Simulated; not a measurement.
# Calculated records

```
! title: Stretching the Rh chain started as a zigzag
! method: DFT PBE, plane waves, PAW; relaxation at a fixed period (and 2 further levels or steps)
! program: unnamed code
! settings of one run: stretch 1.3, cutoff 420 eV, 1×1×25 k-mesh, Fermi-Dirac occupations, smearing width 0.05 eV, collinear spin, starting moments 1.2 1.2 μB
! cost: 20 runs, 11 min in all on 4 threads of Arm Neoverse V2, shared host (the runs of this entry)
! notes: In doubt: warnings of the run leave room for a lower electronic state (in some of the runs), so energies may not be the lowest and differences between runs may mislead. The run is spin-polarised, with a total moment of 2.97 μB a cell (absolute 3.08). Values taken over the cell’s volume include its vacuum. No search over magnetic orders was made; another may lie lower.
! relaxed cell length: 2.546 Å
! conductance at period × 0.88: 7.30 G₀
! conductance at period × 1.0: 4.29 G₀
! conductance at period × 1.13: 4.17 G₀
! conductance at period × 1.3: 2.10 G₀
! absolute moment at period × 0.88: 0.0718 μB
! absolute moment at period × 1.0: 2.80 μB
! absolute moment at period × 1.3: 3.08 μB
CELL_PARAMETERS angstrom
9.00000 0.00000 0.00000
0.00000 7.50000 0.00000
0.00000 0.00000 3.31029
ATOMIC_POSITIONS crystal
Rh 0.40785 0.50000 0.00000
Rh 0.59215 0.50000 0.50000
```

[Logs are printed without paths, hosts, clocks, repeated set-up lines and the standing remarks that a program may print on its own settings, such as how far it seeks lower states.]

[Hosts, paths, dates, database ids (printed as entryN), source tags and the programs' standing remarks are cut or masked in the printed files.]
